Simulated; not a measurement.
**Slab bands of 3 layers of Tl on Au(111)**

Wanted: the bands of 3 layers of Tl on Au(111), and its levels against the vacuum.

Program: an electronic-structure code. Level of theory: plane-wave DFT, PBE, built-in PAW, in the first sound run; inputs show where later runs differ. Results are calculated unless marked as measured.

### Step 1. The starting structure

The cell holds 11 atoms: 8 Au and 3 Tl. Its edges and angles: a = 2.885 Å, b = 2.885 Å, c = 41.556 Å, α = 90.0°, β = 90.0°, γ = 60.0°. Vacuum lies along c.

### Step 2. Relaxing the slab

The structure is relaxed first, because levels and dipoles at a surface follow the positions of the outer atoms.

Contents of input.yaml:

```yaml
crystal:
  lattice:
    - [2.8849956672, 0.0, 0.0]
    - [1.4424978336, 2.4984795376, 0.0]
    - [0.0, 0.0, 41.5558909829]
  atoms:
    - { symbol: Au, position: [0.6666666667, 0.6666666667, 0.216575792] }
    - { symbol: Au, position: [0.0, 0.0, 0.2732606336] }
    - { symbol: Au, position: [0.3333333333, 0.3333333333, 0.3299454752] }
    - { symbol: Au, position: [0.6666666667, 0.6666666667, 0.3866303168] }
    - { symbol: Au, position: [0.0, 0.0, 0.4433151584] }
    - { symbol: Au, position: [0.3333333333, 0.3333333333, 0.5] }
    - { symbol: Au, position: [0.6666666667, 0.6666666667, 0.5566848416] }
    - { symbol: Au, position: [0.0, 0.0, 0.6133696832] }
    - { symbol: Tl, position: [0.3333333333, 0.3333333333, 0.6700545248] }
    - { symbol: Tl, position: [0.6666666667, 0.6666666667, 0.7267393664] }
    - { symbol: Tl, position: [0.0, 0.0, 0.783424208] }
kpoints:
  mp_grid: { grid: [18, 18, 1] }
hamiltonian:
  xc: pbe
scf:
  occupations: { method: fermi_dirac, width: 0.1 }
  convergence: { dr2_threshold: 1.0e-08 }
efield:
  axis: 3
  dipole_correction: true
  ramp_position: 0.97
  ramp_width: 0.06
relax:
  f_tol: 0.01
  max_steps: 60
  constraints: [{ sites: [2, 3, 4, 5] }]
output:
  write_potential: true
  write_density: true
  volumetric_format: npy
```

Started as:

```bash
$ dft run input.yaml --threads 4 --pin off --max-ram 12288MiB --backend cpu --events-out ev --progress --plain --runs-dir out
```

Numbers of over 12 decimals in the logs are rounded to 6 here.

Log:

```text
Engine: dft, x86_64-unknown-linux-gnu
Pseudopotentials: kind: paw
Pseudopotential: Au, paw, valence charge 19, recommended cutoff 420 eV (normal), Au.paw
Pseudopotential: Tl, paw, valence charge 13, recommended cutoff 420 eV (normal), Tl.paw
Functional definition: PBE
  parameter kappa = 0.804
  parameter beta = 0.066725
  exchange = pbe_x(kappa = kappa, mu = beta*pi^2/3)
  correlation = pbe_c(beta = beta)
Crystal: 11 atoms, lattice volume = 299.539 Å³
Basis set: ecut = 420 eV, 5851 PW (Γ), exchange–correlation on 40×40×576 points (8 copies of the dense FFT grid, shifted against one another)
Bands: 115, of which v1, the nominal top of the filled ones, is band 96 counted from 1 (95 counted from 0)
Symmetry: 6 space group operations
Space group: P3m1 (ITA 156), of the structure as read, at distance tolerance 6.7e-5 Å
k-points: 37 of 324 (time reversal used)
Non-local potential: Au, projectors of the file, l = 0: 3, l = 1: 2, l = 2: 2, l = 3: 1
Non-local potential: Tl, projectors of the file, l = 0: 2, l = 1: 2, l = 2: 2, l = 3: 1
PAW form: soft (Blöchl's): semilocal exchange-correlation on the pseudo side does not see the compensation charge
PAW one-centre angular grid: Au, 590 points (default); XC on 64 Gauss nodes
PAW one-centre angular grid: Tl, 590 points (default); XC on 64 Gauss nodes
Initial density: superposition of atomic densities (neutral atoms: chi_scale 0, normalization atom), corrected by the library's trained network
Initial wavefunctions: pseudopotential atomic-orbital guess
Functional: x = pbe(κ = 0.804, μ = 0.219515), c = pbe(β = 0.066725)
SCF iter   1: F=—  HF=-139521.521893 eV  |F-HF|=—  |Δ(HF+E_count)|=         —  Δρ=4.00e-3  dr2=5.72e0  ethr=1.77e-3  p=0.014 e·Å  D=8.53e-3 V/Å  ΔV_dip=-0.35 eV  dr2_dipole=5.65e0  V_vac-E_F(+/−)=4.02/4.37 eV  ⟨swp⟩=7.4  Hψ=18018  notcnv=0  defer=195
efield: sawtooth ramp at fractional position 0.9700 (set: `efield.ramp_position`, or a place that a band, a saddle search or an elastic batch's reference lends), width 0.0600; the density the first Hamiltonian is built on has a dipole p = 0.014 e·Å; the dipole correction subtracts the counter field D = 8.53e-3 V/Å, which shifts the + side's vacuum level by -0.35 eV against the − side's; the planar-averaged density in the ramp window peaks in size at 2.7e-5 e/Å³
preconditioner: auto → LDOS  [metal: Δε(μ)=0.007 eV  Ē_g=11.396 eV  σ=0.100 eV  W_gap=0.02  n_scr=50 (ndim 8)  ℏωp=24.2 eV  f_vac=0.355  D(μ)=3.73/eV (n_scr^D=18)  β→1.0]
SCF iter   2: F=—  HF=-139521.461328 eV  |F-HF|=—  |Δ(HF+E_count)|=   6.06e-2  Δρ=1.56e-3  dr2=5.67e-2  ethr=1.77e-3  p=0.062 e·Å  D=3.77e-2 V/Å  ΔV_dip=-1.57 eV  dr2_dipole=1.92e-2  V_vac-E_F(+/−)=3.52/5.08 eV  ⟨swp⟩=1.6  Hψ=5032  notcnv=0  defer=235
SCF iter   3: F=—  HF=-139521.463809 eV  |F-HF|=—  |Δ(HF+E_count)|=   2.48e-3  Δρ=1.26e-3  dr2=1.36e-2  ethr=2.97e-5  p=0.063 e·Å  D=3.82e-2 V/Å  ΔV_dip=-1.59 eV  dr2_dipole=3.09e-4  V_vac-E_F(+/−)=3.48/5.07 eV  ⟨swp⟩=2.1  Hψ=6487  notcnv=0  defer=259
SCF iter   4: F=—  HF=-139521.461356 eV  |F-HF|=—  |Δ(HF+E_count)|=   2.45e-3  Δρ=4.26e-4  dr2=1.27e-3  ethr=7.14e-6  p=0.067 e·Å  D=4.02e-2 V/Å  ΔV_dip=-1.67 eV  dr2_dipole=2.09e-5  V_vac-E_F(+/−)=3.46/5.13 eV  ⟨swp⟩=2.5  Hψ=6737  notcnv=0  defer=259
SCF iter   5: F=—  HF=-139521.461076 eV  |F-HF|=—  |Δ(HF+E_count)|=   2.80e-4  Δρ=6.55e-5  dr2=4.25e-5  ethr=6.62e-7  p=0.067 e·Å  D=4.03e-2 V/Å  ΔV_dip=-1.67 eV  dr2_dipole=7.31e-9  V_vac-E_F(+/−)=3.45/5.13 eV  ⟨swp⟩=3.0  Hψ=7789  notcnv=0  defer=259
SCF iter   6: F=—  HF=-139521.461084 eV  |F-HF|=—  |Δ(HF+E_count)|=   7.90e-6  Δρ=2.66e-5  dr2=8.88e-6  ethr=2.23e-8  p=0.067 e·Å  D=4.05e-2 V/Å  ΔV_dip=-1.68 eV  dr2_dipole=1.90e-7  V_vac-E_F(+/−)=3.45/5.13 eV  ⟨swp⟩=2.2  Hψ=6661  notcnv=0  defer=259
SCF iter   7: F=—  HF=-139521.461482 eV  |F-HF|=—  |Δ(HF+E_count)|=   3.98e-4  Δρ=6.81e-6  dr2=4.65e-7  ethr=4.65e-9  p=0.067 e·Å  D=4.06e-2 V/Å  ΔV_dip=-1.69 eV  dr2_dipole=4.34e-10  V_vac-E_F(+/−)=3.45/5.13 eV  ⟨swp⟩=2.3  Hψ=6634  notcnv=0  defer=249
SCF iter   8: F=—  HF=-139521.461482 eV  |F-HF|=—  |Δ(HF+E_count)|=   2.81e-8  Δρ=3.21e-6  dr2=8.23e-8  ethr=2.43e-10  p=0.067 e·Å  D=4.06e-2 V/Å  ΔV_dip=-1.69 eV  dr2_dipole=3.46e-9  V_vac-E_F(+/−)=3.45/5.13 eV  ⟨swp⟩=2.1  Hψ=6440  notcnv=0  defer=249
SCF iter   9: F=—  HF=-139521.461482 eV  |F-HF|=—  |Δ(HF+E_count)|=   5.70e-9  Δρ=9.79e-7  dr2=1.20e-8  ethr=4.31e-11  p=0.067 e·Å  D=4.07e-2 V/Å  ΔV_dip=-1.69 eV  dr2_dipole=4.25e-9  V_vac-E_F(+/−)=3.45/5.13 eV  ⟨swp⟩=2.8  Hψ=7198  notcnv=0  defer=249
SCF iter  10: F=-139521.461482 eV  HF=-139521.461482 eV  |F-HF|=4.66e-10  |Δ(HF+E_count)|=   8.59e-9  Δρ=4.04e-7  dr2=1.57e-9  ethr=5.24e-12  p=0.067 e·Å  D=4.07e-2 V/Å  ΔV_dip=-1.69 eV  dr2_dipole=6.08e-10  V_vac-E_F(+/−)=3.44/5.13 eV  ⟨swp⟩=9.3  Hψ=27928  notcnv=0
SCF 1 converged in 10 iterations: F = -139521.461482 eV  dr2 = 1.57e-9
  greatest PAW one-centre occupation: 1.000 electrons in one spin orbital (limit 2), on the Au atom at site 3 (counted from 0), in its partial waves of l = 0
relax step   1: F+E_penalty+E_count = -139521.46148180 eV  Δ(F+E_penalty+E_count) = +0.000e0 eV  max|allowed force component| = 3.647e0 eV/Å  Δτ_max = 0.0000 Å  (10 SCF iters, accepted)
Initial density: handed on by an earlier stage of this run
Initial wavefunctions: those handed on with the density
iter 1 solved again at ethr=8.12e-5 eV; its pass at ethr=3.10e-3 eV (dr2=1.55e-1 eV) is discarded
SCF iter   1: F=—  HF=-139522.272555 eV  |F-HF|=—  |Δ(HF+E_count)|=         —  Δρ=3.91e-3  dr2=1.58e-1  ethr=8.12e-5  p=0.067 e·Å  D=4.07e-2 V/Å  ΔV_dip=-1.69 eV  dr2_dipole=9.03e-2  V_vac-E_F(+/−)=3.46/5.15 eV  ⟨swp⟩=1.9  Hψ=18184  notcnv=0  defer=223
efield: sawtooth ramp at fractional position 0.9700 (set: `efield.ramp_position`, or a place that a band, a saddle search or an elastic batch's reference lends), width 0.0600; the density the first Hamiltonian is built on has a dipole p = 0.067 e·Å; the dipole correction subtracts the counter field D = 4.07e-2 V/Å, which shifts the + side's vacuum level by -1.69 eV against the − side's; the planar-averaged density in the ramp window peaks in size at 8.0e-6 e/Å³
preconditioner: auto → LDOS  [metal: Δε(μ)=0.033 eV  Ē_g=11.336 eV  σ=0.100 eV  W_gap=0.08  n_scr=50 (ndim 8)  ℏωp=24.2 eV  f_vac=0.350  D(μ)=3.40/eV (n_scr^D=18)  β→1.0]
SCF iter   2: F=—  HF=-139522.268810 eV  |F-HF|=—  |Δ(HF+E_count)|=   3.74e-3  Δρ=1.54e-3  dr2=2.46e-2  ethr=8.12e-5  p=0.064 e·Å  D=3.84e-2 V/Å  ΔV_dip=-1.60 eV  dr2_dipole=5.93e-5  V_vac-E_F(+/−)=3.54/5.13 eV  ⟨swp⟩=2.0  Hψ=5928  notcnv=0  defer=223
[...]
relax step  18: F+E_penalty+E_count = -139524.39721604 eV  Δ(F+E_penalty+E_count) = -2.263e-3 eV  max|allowed force component| = 7.177e-3 eV/Å  Δτ_max = 0.0690 Å  (9 SCF iters, accepted)
SCF iter   1: F=—  HF=-139524.397047 eV  |F-HF|=—  |Δ(HF+E_count)|=         —  Δρ=4.42e-4  dr2=1.11e-3  ethr=7.15e-6  p=0.070 e·Å  D=4.22e-2 V/Å  ΔV_dip=-1.76 eV  dr2_dipole=2.71e-5  V_vac-E_F(+/−)=3.49/5.25 eV  ⟨swp⟩=4.0  Hψ=10997  notcnv=0  defer=260
efield: sawtooth ramp at fractional position 0.9700 (set: `efield.ramp_position`, or a place that a band, a saddle search or an elastic batch's reference lends), width 0.0600; the density the first Hamiltonian is built on has a dipole p = 0.070 e·Å; the dipole correction subtracts the counter field D = 4.22e-2 V/Å, which shifts the + side's vacuum level by -1.76 eV against the − side's; the planar-averaged density in the ramp window peaks in size at 2.4e-4 e/Å³
preconditioner: auto → LDOS  [metal: Δε(μ)=0.025 eV  Ē_g=10.866 eV  σ=0.100 eV  W_gap=0.06  n_scr=50 (ndim 8)  ℏωp=24.2 eV  f_vac=0.276  D(μ)=4.07/eV (n_scr^D=20)  β→1.0]
SCF iter   2: F=—  HF=-139524.396995 eV  |F-HF|=—  |Δ(HF+E_count)|=   5.23e-5  Δρ=1.41e-4  dr2=2.24e-4  ethr=5.80e-7  p=0.070 e·Å  D=4.21e-2 V/Å  ΔV_dip=-1.75 eV  dr2_dipole=1.27e-4  V_vac-E_F(+/−)=3.49/5.25 eV  ⟨swp⟩=2.1  Hψ=6975  notcnv=0  defer=260
SCF iter   3: F=—  HF=-139524.396995 eV  |F-HF|=—  |Δ(HF+E_count)|=   1.22e-7  Δρ=9.68e-5  dr2=9.17e-5  ethr=1.17e-7  p=0.070 e·Å  D=4.21e-2 V/Å  ΔV_dip=-1.75 eV  dr2_dipole=8.69e-6  V_vac-E_F(+/−)=3.49/5.25 eV  ⟨swp⟩=2.6  Hψ=6577  notcnv=0  defer=260
SCF iter   4: F=—  HF=-139524.396974 eV  |F-HF|=—  |Δ(HF+E_count)|=   2.11e-5  Δρ=1.49e-5  dr2=1.67e-6  ethr=4.80e-8  p=0.070 e·Å  D=4.21e-2 V/Å  ΔV_dip=-1.75 eV  dr2_dipole=1.13e-6  V_vac-E_F(+/−)=3.49/5.25 eV  ⟨swp⟩=2.7  Hψ=6339  notcnv=0  defer=260
SCF iter   5: F=—  HF=-139524.397379 eV  |F-HF|=—  |Δ(HF+E_count)|=   4.06e-4  Δρ=4.68e-6  dr2=3.37e-7  ethr=8.76e-10  p=0.070 e·Å  D=4.21e-2 V/Å  ΔV_dip=-1.75 eV  dr2_dipole=3.03e-7  V_vac-E_F(+/−)=3.49/5.25 eV  ⟨swp⟩=2.9  Hψ=7230  notcnv=0  defer=260
SCF iter   6: F=—  HF=-139524.397379 eV  |F-HF|=—  |Δ(HF+E_count)|=   4.58e-8  Δρ=2.41e-6  dr2=6.98e-8  ethr=1.76e-10  p=0.070 e·Å  D=4.21e-2 V/Å  ΔV_dip=-1.75 eV  dr2_dipole=3.32e-8  V_vac-E_F(+/−)=3.49/5.25 eV  ⟨swp⟩=2.1  Hψ=5612  notcnv=0  defer=260
SCF iter   7: F=-139524.397379 eV  HF=-139524.397379 eV  |F-HF|=1.19e-9  |Δ(HF+E_count)|=   4.98e-9  Δρ=5.84e-7  dr2=1.93e-9  ethr=5.24e-12  p=0.070 e·Å  D=4.21e-2 V/Å  ΔV_dip=-1.75 eV  dr2_dipole=4.50e-11  V_vac-E_F(+/−)=3.49/5.25 eV  ⟨swp⟩=8.0  Hψ=29705  notcnv=0
WARN: efield: at this solve's end the planar-averaged density reaches 2.15e-4 e/Å³ inside the ramp window [0.9459, 0.0541] (bound 1e-5 e/Å³); the window's nearer edge stands 3.73 Å from this solve's nearest atom along the axis. Its work functions, free energy, forces, stress, dipole, levels and responses can be off, and this figure does not tell by how much. The cell may have no vacuum along `efield.axis`. A short vacuum, a low `basis.ecutwfc` or `basis.ecutrho_ratio` and negative occupations (`scf.occupations.method`) can put density there. See the manual's quickstart, § The vacuum guard
SCF 19 converged in 7 iterations: F = -139524.397379 eV  dr2 = 1.93e-9
relax step  19: F+E_penalty+E_count = -139524.39737946 eV  Δ(F+E_penalty+E_count) = -1.634e-4 eV  max|allowed force component| = 4.581e-3 eV/Å  Δτ_max = 0.0370 Å  (7 SCF iters, accepted)
NSCF: frozen V_eff on 37 k-points
the band table was solved once a step of the walk had ended and its energy, with any forces and stress, was formed, with the checks that follow a solve (20622 applications of the Hamiltonian). They found nothing against the state; the energy, forces and stress were not computed again (output.eigenvalues in the input reference)
WARN: The output density's exchange-correlation potential varies sharply where the density is thin. Do not read a vacuum level from v_tot or v_xc, or from such a field of the output density. On a cell that repeats whose density bears no net charge and no dipole along the vacuum's axis use v_es (v_loc + v_h of the components); under efield.dipole_correction with no amplitude use v_es + v_field, which holds any externa [...]
SCF converged after 7 iterations
Free energy (F): -139524.397379 eV
Harris-Foulkes:  -139524.397379 eV  (|F-HF|=1.19e-9)
Internal energy: -139524.265097 eV  (E = F + TS)
E sigma→0 (E₀):  -139524.331238 eV
Entropy (-TS):   -0.132282 eV (-12.026 meV/atom)
Fermi energy:    11.202477 eV
Dipole field:    D = 0.042082 V/Å  (p = 0.069661 e·Å, saw-weighted, corrected)
Work function:   Φ+ = 3.4933 eV (in doubt: plateau slope 2.3e-2 eV/Å)   Φ− = 5.2454 eV
Levels:          The Fermi level and band energies are counted from a zero that moves with the ramp; work functions are not
Vacuum region:   at the solve's end the planar-averaged density reaches 2.15e-4 e/Å³ inside the ramp window [0.9459, 0.0541] (bound 1e-5 e/Å³)
--- Per-component energies (eV) ---
  E_band       = -3039.650214
  E_kinetic    = 5849.856302
  E_local      = -423197.848894  (includes V_loc(G=0)·N_el)
  E_nonlocal   = 1546.578929
  E_hartree    = 209552.447086
  E_xc         = -2519.532663
  E_vxc        = -2632.928016  (∫ρ·V_xc dr)
  E_paw        = -108148.516487  (= ΣΔE_a)
  E_vpaw       = -3714.162781  (= ΣTr[D̂ρ^β])
  E_aug_tail   = 0.011693  (compensation charges beyond the density's cutoff)
  E_efield     = 0.001466  (sawtooth field / dipole correction)
  E_vefield    = 3.938883  (∫n·V_field dr)
  E_ewald      = 177392.737471
  E_smearing   = -0.132282  (= −TS)
  E_closure    = 0.000000  (closes the sum)
  Σ components = -139524.397379   (vs F -139524.397379, Δ=0.00e0)
--- Forces (eV/Å), atoms counted from 1 ---
  atom   1  Au     0.00000000     0.00000000    -0.00006683
  atom   2  Au     0.00000000     0.00000000     0.00023025
  atom   3  Au    -0.00000000    -0.00000000    -0.38845107
  atom   4  Au    -0.00000000     0.00000000    -0.00676680
  atom   5  Au     0.00000000    -0.00000000     0.00222481
  atom   6  Au     0.00000000    -0.00000000     0.39343783
  atom   7  Au    -0.00000000    -0.00000000    -0.00028780
  atom   8  Au    -0.00000000    -0.00000000    -0.00458131
  atom   9  Tl    -0.00000000    -0.00000000     0.00307342
  atom  10  Tl     0.00000000     0.00000000     0.00232809
  atom  11  Tl    -0.00000000     0.00000000    -0.00119873
  max |Σ_I F_I| component: 5.81e-5 eV/Å
--- Band table (eV; the first three rows and the last of 37) ---
  k-point 0: bands = [... 92 lower, 8.8175, 8.8175, 9.0536, 9.0536, 9.1909, 9.1909, 9.3547, 10.7591, ... 15 higher]
  k-point 1: bands = [... 92 lower, 8.7797, 8.8191, 8.9614, 9.0555, 9.1942, 9.2550, 9.9021, 11.0262, ... 15 higher]
  k-point 2: bands = [... 92 lower, 8.7519, 8.8217, 9.0593, 9.1726, 9.2038, 9.7730, 10.5338, 11.4967, ... 15 higher]
  k-point 36: bands = [... 92 lower, 11.6130, 11.9788, 11.9893, 12.2085, 13.8455, 13.8457, 13.8503, 14.2324, ... 15 higher]
--- Relaxed structure (19 steps of the walk, 18 accepted, 0 SCFs on fresh bases) ---
  F+E_penalty+E_count = -139524.39737946 eV   max|allowed force component| = 4.581e-3 eV/Å
  atoms:
    - { symbol: Au, position: [0.666667, 0.666667, 0.210426] }
    - { symbol: Au, position: [-5.216414762489711e-18, 0, 0.270814] }
    - { symbol: Au, position: [0.333333, 0.333333, 0.329945] }
    - { symbol: Au, position: [0.666667, 0.666667, 0.386630] }
    - { symbol: Au, position: [0.0, 0.0, 0.443315] }
    - { symbol: Au, position: [0.333333, 0.333333, 0.5] }
    - { symbol: Au, position: [0.666667, 0.666667, 0.559348] }
    - { symbol: Au, position: [1.4129887947166882e-17, 0, 0.619996] }
    - { symbol: Tl, position: [0.333333, 0.333333, 0.688640] }
    - { symbol: Tl, position: [0.666667, 0.666667, 0.775222] }
    - { symbol: Tl, position: [1.5508527368488676e-16, 0, 0.856158] }
```

Run time: 6.1 min. Hardware: 4 threads of Intel Xeon Platinum 8559C (Emerald Rapids), shared host; peak memory 1.5 GiB.

The steps of the relaxation:

```tsv
step	energy less that of the first step (eV)	largest force component (eV/Å)
1	0.0000	3.6470
2	-0.8034	2.2752
3	-1.3403	1.6064
4	-1.6955	1.1465
5	-1.9506	0.9559
6	-2.1633	0.7043
7	-2.3438	0.5803
8	-2.4829	0.4263
9	-2.5995	0.3195
10	-2.6979	0.2404
11	-2.7763	0.1803
12	-2.8367	0.1324
13	-2.8808	0.0928
14	-2.9106	0.0605
15	-2.9279	0.0329
16	-2.9335	0.0548
17	-2.9319	0.0729
18	-2.9357	0.0072
19	-2.9359	0.0046
```

Relaxation step 17 was tried and not accepted.

Forces are held to the 6 operations that the run works with; a distortion that breaks them can't arise in this run.

The atoms that moved most (Å):

```tsv
atom	dx	dy	dz	length
Tl11	0.000	0.000	3.023	3.023
Tl10	0.000	0.000	2.015	2.015
Tl9	0.000	0.000	0.772	0.772
Au8	0.000	0.000	0.275	0.275
Au1	0.000	0.000	-0.256	0.256
Au7	0.000	0.000	0.111	0.111
Au2	0.000	0.000	-0.102	0.102
```

Numbers from this step:

```
energy at zero smearing        : -139524.3312 eV
work function, upper face      : 3.493 eV
work function, lower face      : 5.245 eV
dipole along the normal        : 0.06966 e·Å
step between the vacuum levels : -1.752 eV
```

The relaxation took 19 steps and lowered the energy by 2.9 eV; the largest force on the free atoms ends at 0.0046 eV/Å.

The work function of the upper face is 3.49 eV. The program marks this work function as in doubt.

(Part 1 of 3 ends here.)

[Logs are printed without paths, hosts, clocks, repeated set-up lines and the standing remarks that a program may print on its own settings, such as how far it seeks lower states.]

[Hosts, paths, dates, database ids (printed as entryN), source tags and the programs' standing remarks are cut or masked in the printed files.]

[Maps of the electrostatic potential energy from the program leave out the sawtooth potential of an applied field or a dipole correction, so their vacuum need not be flat; planar profiles and work functions include it.]
